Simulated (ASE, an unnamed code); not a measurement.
**Forces and charges in antifluorite-type Na2S, size series (2256 atoms)**

Wanted: forces, charges and levels of antifluorite-type Na2S, size series (2256 atoms).

Calculated with the unnamed code; Kohn-Sham DFT, PBE, PAW (set soft_2), localised support functions (medium).

## Step 1: The starting structure

The cell holds 2256 atoms: 752 S and 1504 Na. Cell: a = 13.080 Å, b = 13.080 Å, c = 307.380 Å, α = 90.0°, β = 90.0°, γ = 90.0°. It derives from Na2S (fluorite-type), repeated 2×2×47. Antifluorite-type Na2S (a = 6.54 Å), 2 x 2 x 47 conventional cells; every coordinate displaced by a Gaussian of 0.03 Å.

What the set-up can't give: Sampling is at Γ alone, for a cell whose shortest periodic width is 13 Å.

## Step 2: Support functions medium

One self-consistent run at the given positions yields energy and forces.

input.yaml reads:

```yaml
crystal:
  lattice:
    - [13.08, 0.0, 0.0]
    - [0.0, 13.08, 0.0]
    - [0.0, 0.0, 307.38]
  atoms:
    - { symbol: S, position: [0.00351, 0.00317, 0.99991] }
    - { symbol: Na, position: [0.12425, 0.12701, 0.00528] }
    - { symbol: Na, position: [0.37367, 0.3742, 0.0159] }
    - { symbol: S, position: [0.00116, 0.25339, 0.01064] }
    - { symbol: Na, position: [0.12636, 0.37021, 0.01603] }
    - { symbol: Na, position: [0.3769, 0.12525, 0.00533] }
    - { symbol: S, position: [0.25504, 0.99919, 0.01069] }
    - { symbol: Na, position: [0.3777, 0.12219, 0.0159] }
    - { symbol: Na, position: [0.12238, 0.37448, 0.00528] }
    - { symbol: S, position: [0.25219, 0.254, 2.0e-05] }
    - { symbol: Na, position: [0.37557, 0.37577, 0.00541] }
    - { symbol: Na, position: [0.12228, 0.12811, 0.01603] }
    - { symbol: S, position: [0.99884, 0.00173, 0.02114] }
    - { symbol: Na, position: [0.12418, 0.12691, 0.02655] }
    - { symbol: Na, position: [0.37613, 0.3764, 0.03713] }
    - { symbol: S, position: [0.99932, 0.25362, 0.03179] }
    - { symbol: Na, position: [0.12475, 0.37659, 0.03718] }
    - { symbol: Na, position: [0.37628, 0.12955, 0.02662] }
    - { symbol: S, position: [0.25024, 0.99854, 0.0319] }
    - { symbol: Na, position: [0.37606, 0.12019, 0.03721] }
    - { symbol: Na, position: [0.12438, 0.37326, 0.02636] }
    - { symbol: S, position: [0.25272, 0.25262, 0.02124] }
    - { symbol: Na, position: [0.37557, 0.37558, 0.02667] }
    - { symbol: Na, position: [0.12508, 0.12589, 0.03724] }
    - { symbol: S, position: [0.99813, 0.99801, 0.04256] }
    - { symbol: Na, position: [0.12137, 0.12591, 0.04794] }
    - { symbol: Na, position: [0.3756, 0.37467, 0.05845] }
    - { symbol: S, position: [0.99645, 0.25293, 0.05327] }
    - { symbol: Na, position: [0.1221, 0.3698, 0.05859] }
    - { symbol: Na, position: [0.37591, 0.12786, 0.04783] }
    - { symbol: S, position: [0.25034, 0.99893, 0.05309] }
    - { symbol: Na, position: [0.3725, 0.12375, 0.05859] }
    [... 2218 atom lines left out ...]
    - { symbol: S, position: [0.74692, 0.49941, 0.98945] }
    - { symbol: Na, position: [0.87536, 0.6203, 0.99458] }
    - { symbol: Na, position: [0.62281, 0.87479, 0.98409] }
    - { symbol: S, position: [0.75083, 0.75456, 0.97874] }
    - { symbol: Na, position: [0.87043, 0.8745, 0.98404] }
    - { symbol: Na, position: [0.62558, 0.6251, 0.99462] }
kpoints:
  mp_grid: { grid: [1, 1, 1] }
hamiltonian:
  xc: pbe
scf:
  occupations: { method: fermi_dirac, width: 0.05 }
  eigensolver: { kind: { support_functions: { accuracy: medium } } }
  max_iter: 150
output:
  forces: true
  stress: true
  populations: true
  dos:
    method: { smearing: { sigma: 0.08 } }
    de: 0.1
    projected: { site_lists: { Na: [Na], S: [S] } }
  eigenvalues: true
  write_density: true
  write_potential: true
  volumetric_format: npy
```

Launch:

```console
dft run input.yaml --threads 32 --pin off --max-ram 143360MiB --backend cuda --events-out ev --progress --plain --runs-dir out
```

Numbers of over 12 decimals in the logs are rounded to 6 here.

What it wrote:

```text
Warning: scf.eigensolver.kind.support_functions: disabling space-group detection — the functions' gradient is summed over unrotated k-points, so no spatial operation reduces the k-mesh or symmetrises the density; time reversal is kept, so that k and −k are solved as one point where they differ and the mesh holds both, and exact exchange and, on two spinor components, a DFT+U term hold to it where the run has them: [...]
settings of this run that can trade accuracy for cost: scf.eigensolver.kind.support_functions [...]
Engine: dft, aarch64-unknown-linux-gnu
Pseudopotentials: kind: paw
Pseudopotential: S, paw, valence charge 6, recommended cutoff 420 eV (normal), S.paw
Pseudopotential: Na, paw, valence charge 9, recommended cutoff 420 eV (normal), Na.paw
Functional definition: PBE
  parameter kappa = 0.804
  parameter beta = 0.066725
  exchange = pbe_x(kappa = kappa, mu = beta*pi^2/3)
  correlation = pbe_c(beta = beta)
device memory: the entry about to start is reckoned to put 62.3 GiB on a device that reports 182.5 GiB free
GPU FFT provider: cuFFT
GPU libraries: cuBLAS 13.8.1, cuFFT 12.4.0, cuSOLVER 12.3.2
GPU matrix products: emulated (plane waves: as basis.precision tells), large ones in fixed point in workspaces of 1.00 GiB
Crystal: 2256 atoms, lattice volume = 52588.538 Å³
Basis set: ecut = 420 eV, 1026963 PW (Γ), exchange–correlation on 180×180×4320 points (8 copies of the dense FFT grid, shifted against one another)
Bands: 10829, of which v1, the nominal top of the filled ones, is band 9024 counted from 1 (9023 counted from 0)
Symmetry: 1 space group operations
k-points: 1
Non-local potential: S, projectors of the file, l = 0: 2, l = 1: 2, l = 2: 2
Non-local potential: Na, projectors of the file, l = 0: 3, l = 1: 2, l = 2: 1
PAW form: soft (Blöchl's): semilocal exchange-correlation on the pseudo side does not see the compensation charge
PAW one-centre angular grid: S, 110 points (default); XC on 64 Gauss nodes
PAW one-centre angular grid: Na, 110 points (default); XC on 64 Gauss nodes
Initial density: superposition of atomic densities (chi_scale 0.1, normalization cell, long waves kept (reshape's long-wave potential 0.09 eV rms))
Initial wavefunctions: pseudopotential atomic-orbital guess
GPU buffer pool allocated for 17496000 grid points (all kernels)
Functional: x = pbe(κ = 0.804, μ = 0.219515), c = pbe(β = 0.066725)
SCF iter   1: F=—  HF=-2916359.274687 eV  |F-HF|=—  |Δ(HF+E_count)|=         —  Δρ=3.70e-2  dr2=5.57e2  ethr=1.00e-1
preconditioner: auto → Resta (q_TF=auto, 2.283 Å⁻¹)  ε∞=8.7  [insulator: Δε(μ)=2.239 eV  Ē_g=9.075 eV  σ=0.050 eV  W_gap=1.00  n_scr=10618 (ndim 8)  ℏωp=12.6 eV  f_vac=0.000  D(μ)=0.00/eV (n_scr^D=0)  ε∞_Penn≈2.9]
SCF iter   2: F=—  HF=-2916336.885564 eV  |F-HF|=—  |Δ(HF+E_count)|=    2.24e1  Δρ=1.36e-2  dr2=9.96e1  ethr=3.09e-3
SCF iter   3: F=—  HF=-2916343.351493 eV  |F-HF|=—  |Δ(HF+E_count)|=    6.47e0  Δρ=6.21e-3  dr2=4.21e1  ethr=5.52e-4  κ⁻¹=1.0e0(r=1)
SCF iter   4: F=—  HF=-2916346.278781 eV  |F-HF|=—  |Δ(HF+E_count)|=    2.93e0  Δρ=3.63e-3  dr2=1.23e1  ethr=2.33e-4  κ⁻¹=1.2e-1(r=2)
SCF iter   5: F=—  HF=-2916350.683381 eV  |F-HF|=—  |Δ(HF+E_count)|=    4.40e0  Δρ=1.78e-3  dr2=2.04e0  ethr=6.82e-5  κ⁻¹=2.4e-2(r=3)
SCF iter   6: F=—  HF=-2916352.406179 eV  |F-HF|=—  |Δ(HF+E_count)|=    1.72e0  Δρ=8.13e-4  dr2=3.50e-1  ethr=1.13e-5  κ⁻¹=1.3e-3(r=4)
SCF iter   7: F=—  HF=-2916353.243616 eV  |F-HF|=—  |Δ(HF+E_count)|=   8.37e-1  Δρ=3.11e-4  dr2=2.38e-2  ethr=1.94e-6  κ⁻¹=2.5e-5(r=5)
SCF iter   8: F=—  HF=-2916353.312949 eV  |F-HF|=—  |Δ(HF+E_count)|=   6.93e-2  Δρ=5.75e-5  dr2=1.78e-3  ethr=1.32e-7  κ⁻¹=3.2e-6(r=6)
SCF iter   9: F=—  HF=-2916353.340839 eV  |F-HF|=—  |Δ(HF+E_count)|=   2.79e-2  Δρ=5.65e-5  dr2=7.70e-4  ethr=9.88e-9  κ⁻¹=6.4e-7(r=7)
SCF iter  10: F=—  HF=-2916353.358005 eV  |F-HF|=—  |Δ(HF+E_count)|=   1.72e-2  Δρ=9.74e-6  dr2=6.81e-5  ethr=4.27e-9  κ⁻¹=7.4e-7(r=7)
SCF iter  11: F=—  HF=-2916353.372204 eV  |F-HF|=—  |Δ(HF+E_count)|=   1.42e-2  Δρ=5.40e-6  dr2=1.21e-5  ethr=3.78e-10  κ⁻¹=9.0e-7(r=7)
SCF iter  12: F=-2916353.383802 eV  HF=-2916353.383800 eV  |F-HF|=2.58e-6  |Δ(HF+E_count)|=   1.16e-2  Δρ=2.22e-6  dr2=3.30e-6  ethr=6.71e-11
SCF 1 converged in 12 iterations: F = -2916353.586521 eV  dr2 = 3.30e-6
  greatest PAW one-centre occupation: 0.999 electrons in one spin orbital (limit 2), on the Na atom at site 1537 (counted from 0), in its partial waves of l = 0
output.dos: on the support functions the solved levels are converged up to 4.393 eV from the Fermi level, so that the curves end at 3.873 eV, below the run's highest bands: a larger scf.n_extra_bands or scf.max_iter (beside forces or a stress its default or more) can extend them
SCF converged after 12 iterations
Stability not checked: this state was not tested for a lower state beside it, because the mixer in use, unlike msr1, does not test its closes by its own steps (another_mixer; see scf.mixing.algorithm and scf.lower_state_search)
Free energy (F): -2916353.586521 eV
Harris-Foulkes:  -2916353.586518 eV  (|F-HF|=2.58e-6)
Internal energy: -2916353.586521 eV  (E = F + TS)
E sigma→0 (E₀):  -2916353.586521 eV
Entropy (-TS):   -0.000000 eV (-0.000 meV/atom)
Fermi energy:    3.374665 eV
--- Per-component energies (eV) ---
  E_band       = -332961.081100
  E_kinetic    = 262946.727217
  E_local      = -2122211.767551  (includes V_loc(G=0)·N_el)
  E_nonlocal   = 194542.594785
  E_softening  = 0.226428  (part of E_nonlocal)
  E_grid_corr  = -0.070842  (part of E_nonlocal)
  E_hartree    = 768839.026942
  E_xc         = -132720.492814
  E_vxc        = -142467.390843  (∫ρ·V_xc dr)
  E_paw        = -847157.105845  (= ΣΔE_a)
  E_vpaw       = -63449.933445  (= ΣTr[D̂ρ^β])
  E_aug_tail   = -0.041871  (compensation charges beyond the density's cutoff)
  E_ewald      = -1040592.324666
  E_smearing   = -0.000000  (= −TS)
  E_closure    = 0.000000  (closes the sum)
  E_support_correction = -0.202718  (second-order, or where that is not computed along the SCF)
  E_support_correction_error = 2.0e-2  (of E_support_correction; not in F)
  Σ components = -2916353.586521   (vs F -2916353.586521, Δ=0.00e0)
--- Forces (eV/Å), atoms counted from 1 ---
[... 2256 lines of forces left out ...]
  max |Σ_I F_I| component: 6.35e-2 eV/Å
--- Stress (GPa, compression-positive) ---
        0.458062      -0.000116       0.002056
       -0.000116       0.458104       0.000579
        0.002056       0.000579       0.407988
  P = ⅓ Tr σ = 0.4414 GPa (4.414 kbar)
--- Band table (eV) ---
[... left out ...]
--- Löwdin populations: 2256 sites ---
  site symbol       q [e]
[... 2256 lines, one an atom, left out ...]
  spilling = 0.003699 (of n_electrons = 18048.000000)
```

It took 87 s on 1 × NVIDIA GB200 with 32 threads of Arm Neoverse V2, shared host; peak memory 19 GiB.

That memory is the host's; the program planned up to 62.3 GiB on the GPU. Forces of this run were stored rounded, and per-atom blocks of the log weren't kept.

The program notes that the band table was not solved further than the SCF left it and it switched symmetry off.

Read from the output:

```yaml
free_energy: -2916353.5865 eV
free_energy_per_atom: -1292.7099 eV/atom
scf_cycles: 12
pressure: 0.4414 GPa
r_m_s_force_component: 0.1066 eV/Å
longest_force: 0.5768 eV/Å
fermi_energy: 3.375 eV
spacing_of_highest_filled_and_lowest_empty_level: 2.156 eV
spilling_of_the_projection: 0.003699
```

Length of the force by element:

| element | coordination | atoms | mean length of the force (eV/Å) | spread | least | most |
| --- | --- | --- | --- | --- | --- | --- |
| Na | all | 1504 | 0.137 | 0.0592 | 0.0113 | 0.437 |
| S | all | 752 | 0.220 | 0.0988 | 0.0237 | 0.577 |

Löwdin charges by element (they lack the spilled electrons, 0.030 e an atom on average):

| element | coordination | atoms | mean charge (e) | spread | least | most |
| --- | --- | --- | --- | --- | --- | --- |
| Na | all | 1504 | 0.635 | 9.0e-4 | 0.632 | 0.638 |
| S | all | 752 | -1.18 | 0.0021 | -1.19 | -1.18 |

Density of states as counts of states in windows of 0.5 eV (from the Fermi level), total and some projections:

| from (eV) | to (eV) | total | S p | Na s |
| --- | --- | --- | --- | --- |
| -10 | -3.5 | 0.0 | 0.0 | 0.0 |
| -3.5 | -3 | 86.5 | 62.4 | 23.5 |
| -3 | -2.5 | 903.8 | 691.7 | 192.9 |
| -2.5 | -2 | 1064.0 | 896.0 | 144.7 |
| -2 | -1.5 | 1787.0 | 1718.0 | 30.2 |
| -1.5 | -1 | 669.7 | 654.4 | 2.2 |
| -1 | 0.5 | 0.0 | 0.0 | 0.0 |
| 0.5 | 1 | 1.4 | 0.0 | 1.0 |
| 1 | 1.5 | 33.3 | 1.4 | 22.6 |
| 1.5 | 2 | 23.7 | 3.2 | 14.8 |
| 2 | 2.5 | 71.1 | 5.5 | 16.9 |
| 2.5 | 3 | 331.4 | 44.6 | 121.4 |

The curve was stored every 0.100 eV, coarse against its broadening of 0.08 eV, so these counts are rough.

Between -26 and -10 eV lie 10519 more states.

The stored curve holds about 15030 of the 18048 electrons; the rest, give or take the few that broadening carries across the Fermi level, lie in deeper levels below its range.

Not all projections were asked for or kept, so they needn't add up to the total.

The levels nearest the highest filled one (over half full), pooled over k-points and spins:

| level less the highest filled one (eV) | occupation |
| --- | --- |
| -0.0638 | 2 |
| -0.0449 | 2 |
| -0.0408 | 2 |
| -0.0375 | 2 |
| -0.0051 | 2 |
| 0 | 2 |
| 2.16 | 0 |
| 2.18 | 0 |
| 2.21 | 0 |
| 2.24 | 0 |
| 2.25 | 0 |
| 2.29 | 0 |

Mean Löwdin charges: Na +0.64, S -1.18 e (they miss 0.37 % of the electrons, so they add up to more than the cell's charge). The largest share in the top eV of filled states is S p (98 % of the projected weight), and in the lowest eV of empty states Na s (67 % of the projected weight).

## Step 3: Local order

Bonds and neighbours are counted at the geometry of the runs.

Density 1.85 g/cm³, 23.31 Å³ an atom.

g(r), total and by pair (bins of 0.2 Å):

| r (Å) | total | Na-Na | Na-S | S-S |
| --- | --- | --- | --- | --- |
| 2.70 | 1.43 | 0.00 | 3.22 | 0.00 |
| 2.90 | 4.74 | 0.00 | 10.68 | 0.00 |
| 3.10 | 0.17 | 0.39 | 0.00 | 0.00 |
| 3.30 | 3.29 | 7.42 | 0.00 | 0.00 |
| 3.50 | 0.00 | 0.01 | 0.00 | 0.00 |
| 3.70 | 0.00 | 0.00 | 0.00 | 0.00 |
| 3.90 | 0.00 | 0.00 | 0.00 | 0.00 |
| 4.10 | 0.00 | 0.00 | 0.00 | 0.00 |
| 4.30 | 0.00 | 0.00 | 0.00 | 0.00 |
| 4.50 | 1.48 | 2.25 | 0.00 | 4.31 |
| 4.70 | 3.73 | 5.58 | 0.00 | 11.32 |
| 4.90 | 0.00 | 0.00 | 0.00 | 0.00 |
| 5.10 | 0.00 | 0.00 | 0.00 | 0.00 |
| 5.30 | 1.54 | 0.00 | 3.47 | 0.00 |
| 5.50 | 3.62 | 0.25 | 7.87 | 0.00 |
| 5.70 | 1.43 | 3.21 | 0.00 | 0.00 |
| 5.90 | 0.00 | 0.00 | 0.00 | 0.00 |
| 6.10 | 0.00 | 0.00 | 0.00 | 0.00 |
| 6.30 | 0.00 | 0.00 | 0.00 | 0.01 |
| 6.50 | 1.19 | 1.80 | 0.00 | 3.58 |
| 6.70 | 0.10 | 0.15 | 0.00 | 0.31 |
| 6.90 | 0.00 | 0.00 | 0.01 | 0.00 |
| 7.10 | 2.81 | 0.03 | 6.27 | 0.00 |
| 7.30 | 2.83 | 6.09 | 0.29 | 0.00 |
| 7.50 | 0.05 | 0.12 | 0.00 | 0.00 |
| 7.70 | 0.00 | 0.00 | 0.00 | 0.00 |
| 7.90 | 1.43 | 2.15 | 0.00 | 4.29 |

Bonds by pair of elements; cutoffs follow the first minimum of g(r), held within bounds set by covalent radii, and pairs that aren't listed don't count as bonded:

| pair A-B | cutoff (Å) | bonds | mean length (Å) | spread (Å) | shortest (Å) | B about A | A about B |
| --- | --- | --- | --- | --- | --- | --- | --- |
| Na-S | 3.33 | 6016 | 2.83 | 0.043 | 2.68 | 4 | 8 |

How many atoms have how many bonded neighbours:

| element | mean | 4 | 8 |
| --- | --- | --- | --- |
| Na | 4 | 1504 | 0 |
| S | 8 | 0 | 752 |

Bond angles, per cent of each kind in bins of 5°:

| angle (°) | Na-S-Na | S-Na-S |
| --- | --- | --- |
| 65–70 | 14.0 | 0.0 |
| 70–75 | 28.8 | 0.0 |
| 75–80 | 0.0 | 0.0 |
| 80–85 | 0.0 | 0.0 |
| 85–90 | 0.0 | 0.0 |
| 90–95 | 0.0 | 0.0 |
| 95–100 | 0.0 | 0.0 |
| 100–105 | 0.0 | 0.1 |
| 105–110 | 28.3 | 65.6 |
| 110–115 | 14.5 | 34.4 |
| 115–120 | 0.0 | 0.0 |
| 120–125 | 0.0 | 0.0 |
| 125–130 | 0.0 | 0.0 |
| 130–135 | 0.0 | 0.0 |
| 135–140 | 0.0 | 0.0 |
| 140–145 | 0.0 | 0.0 |
| 145–150 | 0.0 | 0.0 |
| 150–155 | 0.0 | 0.0 |
| 155–160 | 0.0 | 0.0 |
| 160–165 | 0.0 | 0.0 |
| 165–170 | 0.0 | 0.0 |
| 170–175 | 0.1 | 0.0 |
| 175–180 | 14.2 | 0.0 |

Bond angles (no mean is given where the spread exceeds 20°):

| angle | count | mean (°) | spread (°) |
| --- | --- | --- | --- |
| Na-S-Na | 21056 | - | - |
| S-Na-S | 9024 | 110 | 1.3 |

For some of the pairs, g(r) has its first main peak near 3.27 Å (Na-Na), 2.83 Å (Na-S) and 4.62 Å (S-S). By these cutoffs all Na atoms have 4 and all S atoms have 8 bonded neighbours.

A closer look about Na1448, picked at random: 11 atoms, nearest first, numbered in the order of the input, with positions taken from that point.

| atom | x | y | z | distance (Å) | bonds | Löwdin charge (e) | Fx | Fy | Fz (eV/Å) |
| --- | --- | --- | --- | --- | --- | --- | --- | --- | --- |
| Na1448 | 0.00 | 0.00 | 0.00 | 0.00 | 4 | 0.64 | -0.054 | -0.049 | 0.053 |
| S316 | 1.62 | 1.63 | -1.60 | 2.80 | 8 | -1.18 | 0.087 | -0.116 | 0.058 |
| S1447 | -1.63 | -1.61 | -1.62 | 2.80 | 8 | -1.18 | 0.005 | -0.185 | -0.001 |
| S1462 | -1.64 | 1.61 | 1.63 | 2.81 | 8 | -1.18 | 0.057 | 0.081 | 0.066 |
| S325 | 1.65 | -1.69 | 1.70 | 2.91 | 8 | -1.18 | 0.051 | 0.151 | -0.202 |
| Na1446 | 0.00 | -0.04 | -3.27 | 3.27 | 4 | 0.63 | -0.024 | 0.092 | -0.017 |
| Na1443 | 0.05 | 3.28 | 0.04 | 3.28 | 4 | 0.64 | -0.198 | -0.090 | -0.079 |
| Na324 | 3.29 | 0.01 | 0.02 | 3.29 | 4 | 0.63 | -0.040 | -0.082 | -0.023 |
| Na1458 | 0.01 | -0.01 | 3.30 | 3.30 | 4 | 0.63 | -0.007 | 0.009 | -0.056 |
| Na2007 | 0.08 | -3.32 | -0.06 | 3.32 | 4 | 0.64 | -0.270 | 0.185 | 0.244 |
| Na1452 | -3.37 | -0.05 | 0.04 | 3.37 | 4 | 0.64 | 0.268 | 0.132 | -0.192 |

The column of bonds counts only the pairs Na-S within 3.33 Å; other neighbours, such as metal atoms beside each other in a compound, aren't counted, and periodic images can show an atom twice.

## Step 4: Summary of results

* free energy per atom: -1292.7099 eV/atom
* density: 1.853 g/cm³
* pressure: 0.4414 GPa
* r.m.s. force component: 0.1066 eV/Å
* gap (highest filled to lowest empty level): 2.156 eV
* wall time of the 1 DFT run: 87 s

Between filled and empty levels lie 2.16 eV at Γ alone; the mesh holds the band edges only if they fold onto it, so the gap at this level can be narrower or closed, while semilocal functionals tend to narrow gaps against experiment. Counting bonds as in the table, all Na atoms have 4 and all S atoms have 8 bonded neighbours.

**Limits.** The geometry was built by rule, was displaced at random and isn't relaxed at this level: its force components are 0.11 eV/Å r.m.s.

[Logs are printed without paths, hosts, clocks, repeated set-up lines and the standing remarks that a program may print on its own settings, such as how far it seeks lower states.]

[Hosts, paths, dates, database ids (printed as entryN), source tags and the programs' standing remarks are cut or masked in the printed files.]
